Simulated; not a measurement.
# Stack of 1T-PbSTe under 1T-SnS2, unshifted in a perpendicular field, part 2 of 4

Wanted: the out-of-plane response of the stack of 1T-PbSTe under 1T-SnS2, unshifted. A positive field points along +c.

Plane-wave DFT, PBE-D3(BJ), built-in PAW (the session's first sound run).

So far. Step 2 (Relaxing the slab): The lattice constant a goes from 3.673 to 3.707 Å.

## (3) Single point, field 0, start network

A sawtooth potential applies the field, turning back in the middle of the vacuum. With the dipole correction the typed value is the field outside the slab. The induced dipole is small, so the SCF threshold is tight.

The cell differs from the one that the last finished run ended in (c 46.248 → 27.783 Å).

The input, input.yaml:

```yaml
crystal:
  lattice:
    - [3.7073218664, 0.0, 0.0]
    - [-1.8536609332, 3.2106349163, 0.0]
    - [0.0, 0.0, 27.7825430844]
  atoms:
    - { symbol: Te, position: [0.6666666667, 0.3333333333, 0.323944427] }
    - { symbol: Pb, position: [0.0, 0.0, 0.4162625125] }
    - { symbol: S, position: [0.3333333333, 0.6666666667, 0.472923401] }
    - { symbol: S, position: [0.6666666667, 0.3333333333, 0.5702345637] }
    - { symbol: Sn, position: [0.0, 0.0, 0.623135145] }
    - { symbol: S, position: [0.3333333333, 0.6666666667, 0.676055573] }
kpoints:
  mp_grid: { grid: [18, 18, 1] }
  band_path:
    path: [[0, 0, 0], [0.5, 0, 0], [0.33333333, 0.33333333, 0], [0, 0, 0]]
    npoints: 16
hamiltonian:
  xc: pbe
  dispersion: d3bj
scf:
  occupations: { method: fermi_dirac, width: 0.02585 }
  convergence: { dr2_threshold: 1.0e-10 }
efield:
  axis: 3
  dipole_correction: true
  ramp_position: 0.97
  ramp_width: 0.06
  amplitude: 0
output:
  dos: { projected: true, e_range: [-6, 5] }
  bader: true
  write_potential: true
  write_density: true
  volumetric_format: npy
  elf: true
```

Launch:

```sh
> dft run input.yaml --threads 4 --pin off --max-ram 6144MiB --backend cpu --events-out ev --progress --plain --runs-dir out
```

Numbers of over 12 decimals in the logs are rounded to 6 here.

What it wrote:

```text
[...]
Crystal: 6 atoms, lattice volume = 330.692 Å³
Basis set: ecut = 420 eV, 6501 PW (Γ)
Bands: 38, of which v1, the nominal top of the filled ones, is band 31 counted from 1 (30 counted from 0)
Symmetry: 6 space group operations
[...]
k-points: 37 of 324 (time reversal used)
[...]
SCF iter   1: F=—  HF=-27619.390112 eV  |F-HF|=—  |Δ(HF+E_count)|=         —  Δρ=1.22e-3  dr2=6.26e-2  ethr=1.77e-3  p=-0.019 e·Å  D=-1.07e-2 V/Å  ΔV_dip=0.30 eV  dr2_dipole=2.80e-2  V_vac-E_F(+/−)=5.52/5.23 eV  ⟨swp⟩=11.2  Hψ=7824  notcnv=0  defer=7
efield: sawtooth ramp at fractional position 0.9700 (set: `efield.ramp_position`, or a place that a band, a saddle search or an elastic batch's reference lends), width 0.0600; the density the first Hamiltonian is built on has a dipole p = -0.019 e·Å; the dipole correction subtracts the counter field D = -1.07e-2 V/Å, which shifts the + side's vacuum level by +0.30 eV against the − side's; the planar-averaged density in the ramp window peaks in size at 5.6e-6 e/Å³
[...]
SCF iter   2: F=—  HF=-27619.388461 eV  |F-HF|=—  |Δ(HF+E_count)|=   1.65e-3  Δρ=8.88e-4  dr2=1.39e-2  ethr=1.01e-4  p=-0.056 e·Å  D=-3.05e-2 V/Å  ΔV_dip=0.85 eV  dr2_dipole=6.63e-4  V_vac-E_F(+/−)=6.00/5.15 eV  ⟨swp⟩=3.2  Hψ=2486  notcnv=0  defer=67
[...]
SCF iter  12: F=-27619.386040 eV  HF=-27619.386040 eV  |F-HF|=5.46e-11  |Δ(HF+E_count)|=  9.82e-11  Δρ=5.77e-8  dr2=2.54e-11  ethr=1.00e-12  p=-0.047 e·Å  D=-2.60e-2 V/Å  ΔV_dip=0.72 eV  dr2_dipole=1.78e-14  V_vac-E_F(+/−)=5.85/5.13 eV  ⟨swp⟩=10.7  Hψ=4482  notcnv=0
SCF 1 converged in 12 iterations: F = -27619.386040 eV  dr2 = 2.54e-11
[...]
NSCF: frozen V_eff on 49 k-points
efield: sawtooth ramp at fractional position 0.9700 (kept from the solve that this one continues, or follows in the run), width 0.0600; the density the first Hamiltonian is built on has a dipole p = -0.047 e·Å; the dipole correction subtracts the counter field D = -2.60e-2 V/Å, which shifts the + side's vacuum level by +0.72 eV against the − side's; the planar-averaged density in the ramp window peaks in size at 2.9e-6 e/Å³
WARN: The output density's exchange-correlation potential varies sharply where the density is thin. Do not read a vacuum level from v_tot or v_xc, or from such a field of the output density. On a cell that repeats whose density bears no net charge and no dipole along the vacuum's axis use v_es (v_loc + v_h of the components); under efield.dipole_correction with no amplitude use v_es + v_field, which holds any externa [...]
SCF converged after 12 iterations
Free energy (F): -27619.386040 eV
[...]
Internal energy: -27619.381026 eV  (E = F + TS)
E sigma→0 (E₀):  -27619.383533 eV
Entropy (-TS):   -0.005015 eV (-0.836 meV/atom)
Fermi energy:    0.648612 eV
Dipole field:    D = -0.025962 V/Å  (p = -0.047446 e·Å, saw-weighted, corrected)
Work function:   Φ+ = 5.8469 eV   Φ− = 5.1256 eV
Levels:          The Fermi level and band energies are counted from a zero that moves with the ramp; work functions are not
[...]
--- Band table (eV; the first three rows and the last of 37) ---
  k-point 0: bands = [... 27 lower, -0.1771, -0.1771, 0.8082, 2.1489, 2.1489, 2.2284, 3.4106, 4.0926, ... 3 higher]
  k-point 1: bands = [... 27 lower, -0.3093, -0.2062, 0.9055, 1.8799, 2.0898, 2.3194, 3.5995, 4.2258, ... 3 higher]
  k-point 2: bands = [... 27 lower, -0.4486, -0.2699, 0.8363, 1.4215, 1.9299, 2.4658, 4.0023, 4.4562, ... 3 higher]
  k-point 36: bands = [... 27 lower, -1.5998, -1.0422, -0.7679, -0.2979, -0.1640, 2.3219, 3.5846, 3.7960, ... 3 higher]
--- Bader charges: 6 sites ---
  site symbol  charge [e]  shift [e]
     0     Te     -0.1906     0.0000
     1     Pb      0.8199     0.0002
     2      S     -0.6338     0.0002
     3      S     -0.7623     0.0008
     4     Sn      1.5421     0.0016
     5      S     -0.7754     0.0008
  estimated error of the sums over rays = 5.7e-4 e
```

The job ended after 23 s (4 threads of Intel Xeon Platinum 8488C (Sapphire Rapids), shared host; peak memory 1 GiB).

The column dr2 measures how far the density is from self-consistency, as an energy; F and HF (Harris–Foulkes) agree once it is small.

This step gave:

```
energy at zero smearing        : -27619.3835 eV
work function, upper face      : 5.847 eV
work function, lower face      : 5.126 eV
dipole along the normal        : -0.04745 e·Å
step between the vacuum levels : 0.7213 eV
```

Running mean over a fixed 2.7 Å (it still follows the layers) of the planar mean; the ramp of the sawtooth is left out. The electron's electrostatic potential energy less the Fermi level by z:

| z (Å) | electron's electrostatic potential energy less the Fermi level (eV) |
| --- | --- |
| 4 | 5.13 |
| 5 | 5.12 |
| 6 | 5.04 |
| 7 | 3.83 |
| 8 | 1.76 |
| 9 | -0.223 |
| 10 | -1.97 |
| 11 | -4.88 |
| 12 | -6.50 |
| 13 | -3.42 |
| 14 | 0.294 |
| 15 | 0.0432 |
| 16 | -2.42 |
| 17 | -4.25 |
| 18 | -3.83 |
| 19 | -1.35 |
| 20 | 2.55 |
| 21 | 5.52 |
| 22 | 5.83 |
| 23 | 5.85 |
| 24 | 5.85 |

The density of states has structure finer than the step of the table below, so its rows give means over 0.2 eV, whole bins alone (the curve runs from -6 to 1.99 eV). Peaks (eV: height): -3.24: 11.7, -2.72: 6.22, -1.97: 9.00, -1.64: 9.31, -1.45: 8.42, -1.26: 12.4, -1.04: 10.1.

Table of density of states by energy, zero at the Fermi level; means over each step:

| energy (eV) | density of states (states/eV a cell) |
| --- | --- |
| -5.8 | 0.924 |
| -5.6 | 0 |
| -5.4 | 0 |
| -5.2 | 0.744 |
| -5.0 | 1.64 |
| -4.8 | 2.36 |
| -4.6 | 1.34 |
| -4.4 | 1.66 |
| -4.2 | 2.72 |
| -4.0 | 3.32 |
| -3.8 | 3.31 |
| -3.6 | 3.12 |
| -3.4 | 4.54 |
| -3.2 | 6.05 |
| -3.0 | 4.37 |
| -2.8 | 5.45 |
| -2.6 | 3.62 |
| -2.4 | 3.35 |
| -2.2 | 3.96 |
| -2.0 | 6.33 |
| -1.8 | 5.66 |
| -1.6 | 6.10 |
| -1.4 | 6.53 |
| -1.2 | 8.44 |
| -1.0 | 5.58 |
| -0.8 | 1.51 |
| -0.6 | 1.96 |
| -0.4 | 2.36 |
| -0.2 | 2.54 |
| 0.0 | 2.64 |
| 0.2 | 2.83 |
| 0.4 | 1.73 |
| 0.6 | 1.59 |
| 0.8 | 1.89 |
| 1.0 | 1.62 |
| 1.2 | 1.65 |
| 1.4 | 1.90 |
| 1.6 | 3.17 |
| 1.8 | 2.37 |

Projected DOS per atom over height of the atomic layer and energy from the Fermi level. Layers: Te Pb S S Sn S from below.

Ten even steps from '_' (0.00 states/eV) to '@' (2.21 states/eV), each cell a mean:
```
______::--::
..____::--::
::____......
--__..______
++..::______
##..::______
++..--______
==__..______
++__++@@__%%
==..==@@__@@
**::##==__++
==..++::__--
--..==::..--
==::====..==
--::==++::==
....::--..::
::::::::..::
..____::....
______--::::
______......
____________
______..__..
```
Columns: height of the atomic layer (Å) from 9 to 18.8 (not evenly spaced); rows upwards: energy from the Fermi level (eV) from -5.96 to 1.96.

The electronic bands at the labelled points (eV, zero at the Fermi level):

| point | band 28 | band 29 | band 30 | band 31 | band 32 | band 33 | band 34 | band 35 |
| --- | --- | --- | --- | --- | --- | --- | --- | --- |
| Γ | -0.83 | -0.83 | 0.16 | 1.50 | 1.50 | 1.58 | 2.76 | 3.44 |
| halfway | -1.47 | -1.13 | -1.04 | 0.24 | 0.70 | 1.56 | 3.01 | 3.98 |
| M | -1.96 | -1.34 | -1.23 | -0.55 | 0.13 | 0.66 | 2.60 | 3.59 |
| halfway | -1.93 | -1.60 | -1.39 | -1.00 | -0.28 | 1.31 | 2.79 | 3.72 |
| K | -2.25 | -1.69 | -1.42 | -0.95 | -0.81 | 1.67 | 2.94 | 3.15 |
| halfway | -1.64 | -1.48 | -1.06 | -0.29 | 0.50 | 1.80 | 3.27 | 4.16 |
| Γ | -0.83 | -0.83 | 0.16 | 1.50 | 1.50 | 1.58 | 2.76 | 3.44 |

ELF in the ca plane at fractional y = 0.000, with atoms of Pb and Sn within 0.2 Å of it. It is the smooth field of the valence electrons, not physical close to the nuclei.

Ten even steps from '0' (0.00) to '9' (0.79), each cell a mean:
```
11111453002421000000123100232100000000000000
44322345334322110001233222333210000000000000
77653234443356530025664333356653200000000000
87776322223589851148886322478886420000000000
77677411124799961159987312589998631000000000
87676421123699961158987322579997521000000000
77765333433467740036775323467765310000000000
55542345444333310013443333344431100000000000
22212354113421000000123201232100000000000000
11111452002421000000123000132100000000000000
```
Columns run along c (16.0 Å, from fractional 0.31 to 0.88 of the cell), rows up along a (3.7 Å). Atoms in or near the plane, at fractional coordinates: Pb at (0.42, 0.00), Sn at (0.62, 0.00).

Electrostatic potential energy in the ca plane at fractional y = 0.000, with atoms of Pb and Sn within 0.2 Å of it. With pseudopotentials it is smooth inside the atoms' cores, unlike the true potential.

Ten even steps from '0' (-34 eV) to '9' (6 eV), each cell a mean:
```
99999999999999999999998300102799999999747996
99999999999999999999998610015899999999854554
99999999999999999888898864468899999999876556
99999999999999999877889988888889999998888888
99999999999999998766789999998888999988889998
99999999999999998766789988888888999988888888
99999999999999999877889877778899999998887777
99999999999999999988998741137899999999874445
99999999999999999999998400004899999999745884
99999999999999999999997202201799999999748997
```
Columns run along c (16.0 Å, from fractional 0.08 to 0.66 of the cell; values clipped at the 3rd and 97th percentile), rows up along a (3.7 Å). Atoms in or near the plane, at fractional coordinates: Pb at (0.42, 0.00), Sn at (0.62, 0.00).

Valence density in the ca plane at fractional y = 0.000, with atoms of Pb and Sn within 0.2 Å of it. It is the smooth field of the valence electrons, not physical close to the nuclei.

Ten steps, logarithmic in the rise over the least value, from '0' (0 e/Å³) to '9' (13 e/Å³), each cell a mean:
```
00000000000000000000012468874210000001147996
00000000000000000111111356653110000001135664
00000000000000001122111223332211000011222332
00000000000000001222211111122222100112222112
00000000000000011233211101112222110122221111
00000000000000001222211111112222100122221112
00000000000000001222211122222221100112222222
00000000000000000111111245542111000011223443
00000000000000000011112367763210000001136875
00000000000000000000012478974210000001248997
```
Columns run along c (16.0 Å, from fractional 0.08 to 0.66 of the cell), rows up along a (3.7 Å). Atoms in or near the plane, at fractional coordinates: Pb at (0.42, 0.00), Sn at (0.62, 0.00).

The work function of the upper face is 5.85 eV.

## (4) Atoms held, field 0.03 V/Å

Changes to input.yaml since step 3:

```diff
@@ -28,6 +28,4 @@
   ramp_width: 0.06
-  amplitude: 0
+  amplitude: 0.03
 output:
-  dos: { projected: true, e_range: [-6, 5] }
-  bader: true
   write_potential: true
@@ -35,2 +33 @@
   volumetric_format: npy
-  elf: true
```

What it wrote:

```text
[...]
Crystal: 6 atoms, lattice volume = 330.692 Å³
Basis set: ecut = 420 eV, 6501 PW (Γ)
Bands: 38, of which v1, the nominal top of the filled ones, is band 31 counted from 1 (30 counted from 0)
Symmetry: 6 space group operations
[...]
k-points: 37 of 324 (time reversal used)
[...]
k-point 0: bands = [... 27 lower, -0.1867, -0.1867, 0.7996, 2.1366, 2.1366, 2.2314, 3.4148, 4.0742, ... 3 higher]
  k-point 1: bands = [... 27 lower, -0.3172, -0.2152, 0.8956, 1.8680, 2.0775, 2.3226, 3.6036, 4.2066, ... 3 higher]
  k-point 2: bands = [... 27 lower, -0.4527, -0.2751, 0.8244, 1.4099, 1.9176, 2.4700, 4.0066, 4.4356, ... 3 higher]
  k-point 36: bands = [... 27 lower, -1.6091, -1.0417, -0.7642, -0.3087, -0.1754, 2.3261, 3.5730, 3.7847, ... 3 higher]
[key lines of the parts left out:]
SCF converged after 14 iterations
Free energy (F): -27619.384960 eV
Fermi energy:    0.636935 eV
Dipole field:    D = -0.013454 V/Å  (p = -0.024588 e·Å, saw-weighted, corrected)
```

Wall time 16 s (4 threads); peak memory 1 GiB; 63 s of CPU time.

The dipole is -0.0246 e·Å, 0.0229 e·Å from its value without field.

## (5) Atoms held, field -0.03 V/Å

Changes to input.yaml since step 4:

```diff
@@ -28,3 +28,3 @@
   ramp_width: 0.06
-  amplitude: 0.03
+  amplitude: -0.03
 output:
```

What it wrote:

```text
[...]
Crystal: 6 atoms, lattice volume = 330.692 Å³
Basis set: ecut = 420 eV, 6501 PW (Γ)
Bands: 38, of which v1, the nominal top of the filled ones, is band 31 counted from 1 (30 counted from 0)
Symmetry: 6 space group operations
[...]
k-points: 37 of 324 (time reversal used)
[...]
k-point 0: bands = [... 27 lower, -0.1674, -0.1674, 0.8168, 2.1612, 2.1612, 2.2254, 3.4065, 4.1105, ... 3 higher]
  k-point 1: bands = [... 27 lower, -0.3014, -0.1971, 0.9154, 1.8916, 2.1021, 2.3162, 3.5952, 4.2444, ... 3 higher]
  k-point 2: bands = [... 27 lower, -0.4446, -0.2643, 0.8482, 1.4331, 1.9422, 2.4615, 3.9980, 4.4759, ... 3 higher]
  k-point 36: bands = [... 27 lower, -1.5906, -1.0429, -0.7715, -0.2870, -0.1526, 2.3175, 3.5961, 3.8072, ... 3 higher]
[key lines of the parts left out:]
SCF converged after 14 iterations
Free energy (F): -27619.387807 eV
Fermi energy:    0.660233 eV
Dipole field:    D = -0.038469 V/Å  (p = -0.070303 e·Å, saw-weighted, corrected)
```

It took 16 s on 4 threads; peak memory 1 GiB.

The dipole is -0.0703 e·Å, -0.0229 e·Å from its value without field.

## (6) Atoms held, field 0.15 V/Å

Changes to input.yaml since step 5:

```diff
@@ -26,5 +26,5 @@
   dipole_correction: true
-  ramp_position: 0.97
-  ramp_width: 0.06
-  amplitude: -0.03
+  ramp_position: 0.955
+  ramp_width: 0.0781
+  amplitude: 0.15
 output:
```

What it wrote:

```text
[...]
Crystal: 6 atoms, lattice volume = 330.692 Å³
Basis set: ecut = 420 eV, 6501 PW (Γ)
Bands: 38, of which v1, the nominal top of the filled ones, is band 31 counted from 1 (30 counted from 0)
Symmetry: 6 space group operations
[...]
k-points: 37 of 324 (time reversal used)
[...]
k-point 0: bands = [... 27 lower, -0.2066, -0.2066, 0.7831, 2.1054, 2.1054, 2.2615, 3.4493, 4.0123, ... 3 higher]
  k-point 1: bands = [... 27 lower, -0.3298, -0.2315, 0.8738, 1.8386, 2.0463, 2.3537, 3.6383, 4.1403, ... 3 higher]
  k-point 2: bands = [... 27 lower, -0.4501, -0.2721, 0.7948, 1.3813, 1.8864, 2.5048, 4.0412, 4.3618, ... 3 higher]
  k-point 36: bands = [... 27 lower, -1.6288, -1.0225, -0.7307, -0.3330, -0.2029, 2.3612, 3.5446, 3.7577, ... 3 higher]
[key lines of the parts left out:]
SCF converged after 14 iterations
Free energy (F): -27619.387497 eV
Fermi energy:    0.608408 eV
Dipole field:    D = 0.036602 V/Å  (p = 0.066891 e·Å, saw-weighted, corrected)
```

It took 17 s on 4 threads; peak memory 1 GiB; 65 s of CPU time.

The dipole is 0.0669 e·Å, 0.114 e·Å from its value without field.

## (7) Single point, field 0.25 V/Å

Changes to input.yaml since step 6:

```diff
@@ -28,3 +28,3 @@
   ramp_width: 0.0781
-  amplitude: 0.15
+  amplitude: 0.25
 output:
```

What it wrote:

```text
[...]
Crystal: 6 atoms, lattice volume = 330.692 Å³
Basis set: ecut = 420 eV, 6501 PW (Γ)
Bands: 38, of which v1, the nominal top of the filled ones, is band 31 counted from 1 (30 counted from 0)
Symmetry: 6 space group operations
[...]
k-points: 37 of 324 (time reversal used)
[...]
k-point 0: bands = [... 27 lower, -0.2285, -0.2285, 0.7624, 2.0729, 2.0729, 2.2797, 3.4711, 3.9409, ... 3 higher]
  k-point 1: bands = [... 27 lower, -0.3460, -0.2486, 0.8488, 1.8074, 2.0138, 2.3729, 3.6603, 4.0616, ... 3 higher]
  k-point 2: bands = [... 27 lower, -0.4537, -0.2695, 0.7635, 1.3508, 1.8539, 2.5267, 4.0623, 4.2722, ... 3 higher]
  k-point 36: bands = [... 27 lower, -1.6524, -1.0148, -0.7089, -0.3586, -0.2325, 2.3833, 3.5142, 3.7283, ... 3 higher]
[key lines of the parts left out:]
SCF converged after 14 iterations
Free energy (F): -27619.398002 eV
Fermi energy:    0.578108 eV
Dipole field:    D = 0.078362 V/Å  (p = 0.143207 e·Å, saw-weighted, corrected)
```

Wall time 17 s (4 threads); peak memory 1 GiB.

The dipole is 0.143 e·Å, 0.191 e·Å from its value without field.

## (8) Atoms held, field -0.25 V/Å

Changes to input.yaml since step 7:

```diff
@@ -28,4 +28,6 @@
   ramp_width: 0.0781
-  amplitude: 0.25
+  amplitude: -0.25
 output:
+  dos: { projected: true, e_range: [-6, 5] }
+  bader: true
   write_potential: true
@@ -33 +35,2 @@
   volumetric_format: npy
+  elf: true
```

What it wrote:

```text
[...]
Crystal: 6 atoms, lattice volume = 330.692 Å³
Basis set: ecut = 420 eV, 6501 PW (Γ)
Bands: 38, of which v1, the nominal top of the filled ones, is band 31 counted from 1 (30 counted from 0)
Symmetry: 6 space group operations
[...]
k-points: 37 of 324 (time reversal used)
[...]
k-point 36: bands = [... 27 lower, -1.5478, -1.0716, -0.8170, -0.2271, -0.0917, 2.2644, 3.6580, 3.8665, ... 3 higher]
--- Bader charges: 6 sites ---
  site symbol  charge [e]  shift [e]
     0     Te     -0.1747     0.0000
     1     Pb      0.8200     0.0002
     2      S     -0.6392     0.0002
     3      S     -0.7576     0.0008
     4     Sn      1.5413     0.0016
     5      S     -0.7898     0.0008
  estimated error of the sums over rays = 5.7e-4 e
[key lines of the parts left out:]
SCF converged after 14 iterations
Free energy (F): -27619.421711 eV
Fermi energy:    0.723273 eV
Dipole field:    D = -0.130191 V/Å  (p = -0.237926 e·Å, saw-weighted, corrected)
```

It took 25 s on 4 threads; peak memory 1 GiB.

The dipole is -0.238 e·Å, -0.190 e·Å from its value without field.

[end of part 2 of 4]

[Logs are printed without paths, hosts, clocks, repeated set-up lines and the standing remarks that a program may print on its own settings, such as how far it seeks lower states.]

[Hosts, paths, dates, database ids (printed as entryN), source tags and the programs' standing remarks are cut or masked in the printed files.]

[Maps of the electrostatic potential energy from the program leave out the sawtooth potential of an applied field or a dipole correction, so their vacuum need not be flat; planar profiles and work functions include it.]

[The density of states shown here was stored with 400 of the rows of the run's finer table, so its peaks can read low, often by over a quarter, or be missed, and its means over a window can be off by a tenth or more.]
